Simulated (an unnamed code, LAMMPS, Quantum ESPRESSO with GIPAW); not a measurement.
# NMR parameters of a model of aluminosilicate glass, Si4Al6Sr7O24, part 2 of 4

LAMMPS, the unnamed code and Quantum ESPRESSO with GIPAW; PBE.

So far: Making the glass; Relaxation by DFT.

## 3. Field gradients

Quadrupolar couplings follow from the ground-state density, with its shape near the nuclei restored by PAW, so they come from a single point.

This step: DFT, PBE, plane waves, PAW, scalar-relativistic, field gradients; PAW set soft_1, on the relaxed atoms.

The input, input.yaml:

```yaml
crystal:
  lattice:
    - [8.83784242, 0.14175659, -0.68033605]
    - [0.14175659, 8.23937976, 0.28283561]
    - [-0.68033605, 0.28283561, 8.21435304]
  atoms:
    - { symbol: Si, position: [0.88559229, 0.54022615, 0.2279521] }
    - { symbol: Si, position: [0.553966, 0.20941817, 0.89725479] }
[... 33 atom lines left out ...]
    - { symbol: O, position: [0.3454575, 0.55593119, 0.17378366] }
    - { symbol: O, position: [0.53036492, 0.28033789, 0.46979403] }
    - { symbol: O, position: [0.03109445, 0.60316811, 0.74136934] }
    - { symbol: O, position: [0.55368009, 0.38884886, 0.78413502] }
    - { symbol: O, position: [0.30549693, 0.87615394, 0.33452819] }
    - { symbol: O, position: [0.81690864, 0.57954373, 0.03406771] }
  symmetry: { detect: false }
kpoints:
  mp_grid: { grid: [2, 2, 2] }
scf:
  occupations: { method: fixed }
hamiltonian:
  xc: pbe
  pseudopotentials: { kind: paw, frozen_core: stored, paw: { folder: soft_1 } }
output:
  forces: true
  stress: true
  efg: { quadrupole_moments_barn: { Al: 0.1466, Sr: 0.305, O: -0.02558 } }
  write_density: true
  write_potential: true
  elf: true
  volumetric_format: npy
```

Launch:

```
$ dft run input.yaml --threads 4 --pin off --max-ram 14336MiB --backend cpu --events-out ev --progress --plain --runs-dir out
```

Log:

```text
[... set-up, SCF cycles and energies left out ...]
--- PAW observables at the nuclei: V_zz in 10²¹ V/m², potentials from the cell's mean, atoms counted from 1 ---
  atom   1  Si V_zz =    -2.402898   η = 0.9878   by run symmetry: not_imposed
            electrostatic potential = -1357.241970 V   contact ρ = none
  atom   2  Si V_zz =    +2.380507   η = 0.1383   by run symmetry: not_imposed
            electrostatic potential = -1357.500132 V   contact ρ = none
  atom   3  Si V_zz =    +1.221357   η = 0.6446   by run symmetry: not_imposed
            electrostatic potential = -1357.890672 V   contact ρ = none
  atom   4  Si V_zz =    +1.779622   η = 0.6264   by run symmetry: not_imposed
            electrostatic potential = -1357.886120 V   contact ρ = none
  atom   5  Al V_zz =    +2.334731   η = 0.5954   by run symmetry: not_imposed   C_q = +8.2761 MHz
            electrostatic potential = -1228.617844 V   contact ρ = none
  atom   6  Al V_zz =    +2.513747   η = 0.5796   by run symmetry: not_imposed   C_q = +8.9107 MHz
            electrostatic potential = -1227.845052 V   contact ρ = none
  atom   7  Al V_zz =    +1.932634   η = 0.7829   by run symmetry: not_imposed   C_q = +6.8507 MHz
            electrostatic potential = -1227.954938 V   contact ρ = none
  atom   8  Al V_zz =    +1.927686   η = 0.5838   by run symmetry: not_imposed   C_q = +6.8332 MHz
            electrostatic potential = -1229.666427 V   contact ρ = none
  atom   9  Al V_zz =    +1.578394   η = 0.8086   by run symmetry: not_imposed   C_q = +5.5950 MHz
            electrostatic potential = -1229.091786 V   contact ρ = none
  atom  10  Al V_zz =    -2.715641   η = 0.3517   by run symmetry: not_imposed   C_q = -9.6263 MHz
            electrostatic potential = -1228.427293 V   contact ρ = none
  atom  11  Sr V_zz =    -7.022633   η = 0.4793   by run symmetry: not_imposed   C_q = -51.7910 MHz
            electrostatic potential = -5508.743449 V   contact ρ = none
  atom  12  Sr V_zz =    -8.705376   η = 0.9488   by run symmetry: not_imposed   C_q = -64.2010 MHz
            electrostatic potential = -5508.081255 V   contact ρ = none
  atom  13  Sr V_zz =    +7.975755   η = 0.0197   by run symmetry: not_imposed   C_q = +58.8201 MHz
            electrostatic potential = -5508.260632 V   contact ρ = none
  atom  14  Sr V_zz =    +8.636770   η = 0.4392   by run symmetry: not_imposed   C_q = +63.6950 MHz
            electrostatic potential = -5507.728720 V   contact ρ = none
  atom  15  Sr V_zz =    -9.343282   η = 0.9606   by run symmetry: not_imposed   C_q = -68.9055 MHz
            electrostatic potential = -5508.340142 V   contact ρ = none
  atom  16  Sr V_zz =    -1.909213   η = 0.9056   by run symmetry: not_imposed   C_q = -14.0802 MHz
            electrostatic potential = -5507.695704 V   contact ρ = none
  atom  17  Sr V_zz =    +5.867768   η = 0.7752   by run symmetry: not_imposed   C_q = +43.2740 MHz
            electrostatic potential = -5508.349034 V   contact ρ = none
  atom  18  O  V_zz =    +8.035569   η = 0.3463   by run symmetry: not_imposed   C_q = -4.9702 MHz
            electrostatic potential = -621.435523 V   contact ρ = none
  atom  19  O  V_zz =    +4.419030   η = 0.5129   by run symmetry: not_imposed   C_q = -2.7333 MHz
            electrostatic potential = -622.455131 V   contact ρ = none
  atom  20  O  V_zz =    -2.467571   η = 0.8057   by run symmetry: not_imposed   C_q = +1.5262 MHz
            electrostatic potential = -623.158958 V   contact ρ = none
  atom  21  O  V_zz =    +6.606076   η = 0.7190   by run symmetry: not_imposed   C_q = -4.0860 MHz
            electrostatic potential = -621.896310 V   contact ρ = none
  atom  22  O  V_zz =    +6.480415   η = 0.2465   by run symmetry: not_imposed   C_q = -4.0083 MHz
            electrostatic potential = -622.080846 V   contact ρ = none
  atom  23  O  V_zz =    +6.952631   η = 0.1351   by run symmetry: not_imposed   C_q = -4.3004 MHz
            electrostatic potential = -621.517812 V   contact ρ = none
  atom  24  O  V_zz =    +5.254199   η = 0.5822   by run symmetry: not_imposed   C_q = -3.2498 MHz
            electrostatic potential = -622.277348 V   contact ρ = none
  atom  25  O  V_zz =    +5.760150   η = 0.1540   by run symmetry: not_imposed   C_q = -3.5628 MHz
[...]
atom  26  O  V_zz =    +7.760806   η = 0.0830   by run symmetry: not_imposed   C_q = -4.8002 MHz
[...]
atom  27  O  V_zz =    +3.911487   η = 0.7343   by run symmetry: not_imposed   C_q = -2.4193 MHz
[...]
atom  28  O  V_zz =    +3.829126   η = 0.5065   by run symmetry: not_imposed   C_q = -2.3684 MHz
[...]
atom  29  O  V_zz =    +4.202745   η = 0.5374   by run symmetry: not_imposed   C_q = -2.5995 MHz
[...]
atom  30  O  V_zz =    +7.207202   η = 0.1513   by run symmetry: not_imposed   C_q = -4.4578 MHz
[...]
atom  31  O  V_zz =    +6.883977   η = 0.3674   by run symmetry: not_imposed   C_q = -4.2579 MHz
[...]
atom  32  O  V_zz =    +0.999375   η = 0.4738   by run symmetry: not_imposed   C_q = -0.6181 MHz
[...]
atom  33  O  V_zz =    +7.219701   η = 0.2107   by run symmetry: not_imposed   C_q = -4.4655 MHz
[...]
atom  34  O  V_zz =    +6.906023   η = 0.2504   by run symmetry: not_imposed   C_q = -4.2715 MHz
            electrostatic potential = -621.567982 V   contact ρ = none
  atom  35  O  V_zz =    +3.654638   η = 0.7825   by run symmetry: not_imposed   C_q = -2.2605 MHz
            electrostatic potential = -622.446074 V   contact ρ = none
  atom  36  O  V_zz =    +4.693250   η = 0.3669   by run symmetry: not_imposed   C_q = -2.9029 MHz
            electrostatic potential = -622.277718 V   contact ρ = none
  atom  37  O  V_zz =    +6.587761   η = 0.1335   by run symmetry: not_imposed   C_q = -4.0747 MHz
            electrostatic potential = -622.085451 V   contact ρ = none
  atom  38  O  V_zz =    +4.557265   η = 0.2930   by run symmetry: not_imposed   C_q = -2.8188 MHz
            electrostatic potential = -622.618585 V   contact ρ = none
  atom  39  O  V_zz =    +5.080007   η = 0.7624   by run symmetry: not_imposed   C_q = -3.1421 MHz
            electrostatic potential = -621.523305 V   contact ρ = none
  atom  40  O  V_zz =    +6.264598   η = 0.3491   by run symmetry: not_imposed   C_q = -3.8748 MHz
            electrostatic potential = -621.612449 V   contact ρ = none
  atom  41  O  V_zz =    +5.039148   η = 0.4573   by run symmetry: not_imposed   C_q = -3.1168 MHz
            electrostatic potential = -622.180491 V   contact ρ = none
--- Band table (eV; the first three rows and the last of 8) ---
[...]
```

It took 32 s on 4 threads of Arm Neoverse V1, shared host; peak memory 2.2 GiB; 2 min of CPU time.

The largest coupling is 68.9 MHz, on Sr15 (Sr[8]).

Valence density in the ac plane at fractional y = 0.393, with atoms of Si and Al and O within 0.2 Å of it. It is the smooth field of the valence electrons, not physical close to the nuclei.

Ten steps, logarithmic in the rise over the least value, from '_' (0.0 e/Å³) to '@' (7.1 e/Å³), each cell a mean:
```
..--++%%@@%%++::________........________..::--::..
..--**%%@@##==::________..::::::..______....::....
::--++####++--..______..--++++==--..________......
::--==++++--::______..--++%%%%##==::________....::
==--::------::..____..==##@@@@%%++::______..::--==
++==::::--==----....::==##@@@@##==..____..::--++++
++==--==++****++--::::==++****==::....::::--==++**
==----++##@@@@##==::..::--==--::..::--------==++++
--::--++%%@@@@##==::....::::::....--====----------
....::==##%%%%**--..__..::::::..::--====--::::::..
____..--==++++--::....::------::..::----::..______
______..::::::......::--====--::......::....______
__________________..::----==--::....::----::..____
........____________..::----::....::==****++--..__
::----::..____________....::....::==##@@%%**==::..
++****==::..______________......::++%%@@@@##==::--
##%%%%++--..........__________..::++##%%%%++----==
##%%%%++--......::....________..::--==++++--::--++
**##**==::......::::..____..........::::::::::::==
====----..__....::....__..::::::..............::--
::::::::::::::......____..::--::..______........::
....::==++==--::..____..::::--::..______..::::::..
..::==**##**==::..______..::::....______..::--::::
```
Columns run along a (8.9 Å), rows up along c (8.2 Å). Atoms in or near the plane, at fractional coordinates: Si at (0.10, 0.76), Al at (0.42, 0.59), Al at (0.23, 0.16), O at (0.22, 0.63), O at (0.78, 0.32), O at (0.55, 0.78).

ELF in the ac plane at fractional y = 0.393, with atoms of Si and Al and O within 0.2 Å of it. It is the smooth field of the valence electrons, not physical close to the nuclei.

Values, 12 rows by 16 columns, each cell a mean:
```
0.19 0.72 0.69 0.75 0.64 0.12 0.01 0.06 0.13 0.15 0.10 0.03 0.03 0.15 0.27 0.11
0.20 0.58 0.78 0.66 0.28 0.03 0.07 0.42 0.69 0.72 0.59 0.17 0.02 0.04 0.07 0.11
0.46 0.21 0.25 0.35 0.27 0.11 0.16 0.69 0.65 0.65 0.75 0.20 0.02 0.13 0.48 0.59
0.62 0.24 0.60 0.76 0.75 0.54 0.16 0.63 0.79 0.70 0.32 0.15 0.23 0.17 0.62 0.74
0.31 0.28 0.74 0.59 0.74 0.65 0.06 0.06 0.20 0.13 0.09 0.54 0.61 0.20 0.36 0.53
0.04 0.18 0.63 0.75 0.64 0.27 0.05 0.21 0.44 0.35 0.09 0.28 0.30 0.08 0.06 0.10
0.03 0.05 0.08 0.14 0.09 0.06 0.19 0.44 0.59 0.48 0.11 0.17 0.41 0.49 0.24 0.03
0.43 0.58 0.35 0.07 0.03 0.03 0.07 0.21 0.36 0.23 0.22 0.70 0.71 0.78 0.48 0.11
0.79 0.80 0.68 0.18 0.07 0.12 0.08 0.04 0.06 0.08 0.41 0.79 0.65 0.73 0.34 0.42
0.79 0.79 0.56 0.07 0.04 0.23 0.19 0.05 0.09 0.15 0.13 0.36 0.49 0.37 0.18 0.56
0.34 0.32 0.19 0.14 0.07 0.14 0.09 0.09 0.40 0.50 0.22 0.04 0.05 0.07 0.07 0.15
0.06 0.41 0.74 0.78 0.51 0.09 0.02 0.14 0.36 0.37 0.18 0.03 0.04 0.10 0.22 0.14
```
Columns run along a (8.9 Å), rows up along c (8.2 Å). Atoms in or near the plane, at fractional coordinates: Si at (0.10, 0.76), Al at (0.42, 0.59), Al at (0.23, 0.16), O at (0.22, 0.63), O at (0.78, 0.32), O at (0.55, 0.78).

## 4. Ground state in pw.x

gipaw.x reads the ground state of pw.x, so the SCF is repeated there with files that carry the core reconstruction and a tight threshold. One k-point at (¼, ¼, ¼) stands for the zone, which converges faster than Γ at the same cost.

A patched development version of Quantum ESPRESSO. The PAW files were made with ld1.x from the pslibrary 1.0.0 recipes, with GIPAW reconstruction switched on.

The input, scf.in:

```
&control
  calculation = 'scf'
  prefix = 'x'
  outdir = './tmp/'
  pseudo_dir = './'
/
&system
  ibrav = 0
  nat = 41
  ntyp = 4
  ecutwfc = 50
  ecutrho = 330
  nbnd = 124
  nosym = .true.
/
&electrons
  conv_thr = 1.0d-09
  mixing_beta = 0.7
  electron_maxstep = 100
/
ATOMIC_SPECIES
  Si 28.085 Si.pbe-n-kjpaw_psl.1.0.0-gipaw.UPF
  Al 26.982 Al.pbe-n-kjpaw_psl.1.0.0-gipaw.UPF
  Sr 87.620 Sr.pbe-spn-kjpaw_psl.1.0.0-gipaw.UPF
  O 15.999 O.pbe-n-kjpaw_psl.1.0.0-gipaw.UPF
CELL_PARAMETERS angstrom
  8.83784242 0.14175659 -0.68033605
  0.14175659 8.23937976 0.28283561
  -0.68033605 0.28283561 8.21435304
ATOMIC_POSITIONS crystal
  Si 0.88559229 0.54022615 0.22795210
  Si 0.55396600 0.20941817 0.89725479
  Si 0.09976336 0.41661365 0.75932978
  Si 0.20671335 1.01423653 0.19674813
  Al 0.75304405 0.84451445 0.37430056
  Al 0.63348445 0.24723152 0.30302238
  Al 0.42079504 0.39887226 0.58990164
  Al 0.27700576 0.96576099 0.82443062
  Al 0.42150132 0.69639804 0.31218937
  Al 0.22519646 0.39291988 0.15835485
  Sr 0.17359450 0.72625317 0.54466856
  Sr 0.74922082 0.51563879 0.59683796
  Sr 0.53434404 0.98040105 0.59914448
  Sr 0.90210677 0.25061590 0.00280805
  Sr 0.01249680 0.17636892 0.46419515
  Sr 0.92981594 0.83874801 0.85131911
  Sr 0.52878794 0.61383808 0.98121579
  O 0.22365230 0.39938210 0.62580632
  O 0.95128682 0.30529075 0.70907222
  O 0.10941021 0.96899778 0.67641169
  O 0.39601560 0.13521984 0.80900246
  O 0.21496068 0.94954922 0.01561713
  O 0.05192045 0.43614881 0.24268289
  O 0.73897008 0.06110206 0.35639433
  O 0.69762640 0.09035675 0.87076441
  O 0.56832520 0.26776708 0.08567994
  O 0.43982896 0.59922101 0.51050683
  O 0.75195633 0.80669301 0.59073562
  O 0.02530975 1.03133007 0.20901684
  O 0.78135727 0.40210840 0.31893669
  O 0.16690386 0.35924394 0.95024035
  O 0.39308547 0.80557614 0.77779567
  O 0.27827213 0.19101154 0.24349856
  O 0.90432787 0.69774621 0.34174046
  O 0.59351720 0.75907500 0.25612530
  O 0.34545750 0.55593119 0.17378366
  O 0.53036492 0.28033789 0.46979403
  O 0.03109445 0.60316811 0.74136934
  O 0.55368009 0.38884886 0.78413502
  O 0.30549693 0.87615394 0.33452819
  O 0.81690864 0.57954373 0.03406771
K_POINTS crystal
  1
  0.25 0.25 0.25 1
```

Launch:

```
$ mpirun -np 4 pw.x -in scf.in > scf.out
```

Log:

```text
bravais-lattice index     =            0
     lattice parameter (alat)  =      16.7527  a.u.
     unit-cell volume          =    4004.5648 (a.u.)^3
     number of atoms/cell      =           41
     number of atomic types    =            4
     number of electrons       =       248.00
     number of Kohn-Sham states=          124
     kinetic-energy cutoff     =      50.0000  Ry
     charge density cutoff     =     330.0000  Ry
     scf convergence threshold =      1.0E-09
     mixing beta               =       0.7000
     number of iterations used =            8  plain     mixing
     Exchange-correlation= SLA-PW-PBX-PBC
                           (   1   4   3   4   0   0   0)
[...]
Si                4.00    28.08500     Si( 1.00)
     Al                3.00    26.98200     Al( 1.00)
     Sr               10.00    87.62000     Sr( 1.00)
     O                 6.00    15.99900     O ( 1.00)

     No symmetry found
[...]
number of k points=     1
[...]
Dense  grid:   405333 G-vectors     FFT dimensions: ( 100,  96,  96)

     Smooth grid:   191261 G-vectors     FFT dimensions: (  75,  72,  72)

     Check: negative core charge=   -0.000003

     Initial potential from superposition of free atoms

     starting charge     247.9309, renormalised to     248.0000
     Starting wfcs are  192 randomized atomic wfcs

     Self-consistent Calculation

     iteration #  1     ecut=    50.00 Ry     beta= 0.70
     Davidson diagonalization with overlap
     ethr =  1.00E-02,  avg # of iterations =  1.0

     total energy              =   -3241.56258011 Ry
     estimated scf accuracy    <      14.31921906 Ry

     iteration #  2     ecut=    50.00 Ry     beta= 0.70
     Davidson diagonalization with overlap
     ethr =  5.77E-03,  avg # of iterations =  7.0

     total energy              =   -3248.29777369 Ry
     estimated scf accuracy    <      15.15221638 Ry

     iteration #  3     ecut=    50.00 Ry     beta= 0.70
     Davidson diagonalization with overlap
     ethr =  5.77E-03,  avg # of iterations =  2.0

     total energy              =   -3247.37068923 Ry
     estimated scf accuracy    <       3.65692469 Ry

     iteration #  4     ecut=    50.00 Ry     beta= 0.70
     Davidson diagonalization with overlap
     ethr =  1.47E-03,  avg # of iterations =  6.0

     total energy              =   -3251.71382244 Ry
     estimated scf accuracy    <       3.88265498 Ry

     iteration #  5     ecut=    50.00 Ry     beta= 0.70
     Davidson diagonalization with overlap
     ethr =  1.47E-03,  avg # of iterations =  1.0

     total energy              =   -3250.15886956 Ry
     estimated scf accuracy    <       3.26623883 Ry

     iteration #  6     ecut=    50.00 Ry     beta= 0.70
     Davidson diagonalization with overlap
     ethr =  1.32E-03,  avg # of iterations =  5.0

     total energy              =   -3250.58973468 Ry
     estimated scf accuracy    <       0.21218511 Ry

[...]
total energy              =   -3250.91096016 Ry
[...]
iteration # 34     ecut=    50.00 Ry     beta= 0.70
     Davidson diagonalization with overlap
     ethr =  1.13E-12,  avg # of iterations =  4.0

     total energy              =   -3250.91096016 Ry
     estimated scf accuracy    <          2.6E-09 Ry

     iteration # 35     ecut=    50.00 Ry     beta= 0.70
     Davidson diagonalization with overlap
     ethr =  1.04E-12,  avg # of iterations =  2.0

     total energy              =   -3250.91096016 Ry
     estimated scf accuracy    <          1.3E-09 Ry

     iteration # 36     ecut=    50.00 Ry     beta= 0.70
     Davidson diagonalization with overlap
     ethr =  5.35E-13,  avg # of iterations =  5.0

     End of self-consistent calculation
     [one-electron energies left out]

!    total energy              =   -3250.91096016 Ry
     total all-electron energy =    -53365.491061 Ry
     estimated scf accuracy    <          1.0E-10 Ry

     The total energy is the sum of the following terms:
     one-electron contribution =    -432.13308630 Ry
     hartree contribution      =     361.31747876 Ry
     xc contribution           =    -352.20693786 Ry
     ewald contribution        =    -906.06657730 Ry
     one-center paw contrib.   =   -1921.82183746 Ry

     convergence has been achieved in  36 iterations
[...]
JOB DONE.
```

(Continued in part 3 of 4.)

[Banner, clock, file and message-heading lines were taken out of the pw.x and gipaw.x logs.]

[Logs are printed without paths, hosts, clocks, repeated set-up lines and the standing remarks that a program may print on its own settings, such as how far it seeks lower states.]

[Hosts, paths, dates, database ids (printed as entryN), source tags and the programs' standing remarks are cut or masked in the printed files.]

[Where a shifted k mesh is named, it is that of the shielding runs; field gradients and relaxations by the unnamed code can have run on the unshifted mesh.]

[This study's Quantum ESPRESSO runs used a patched development version (8.0dev).]
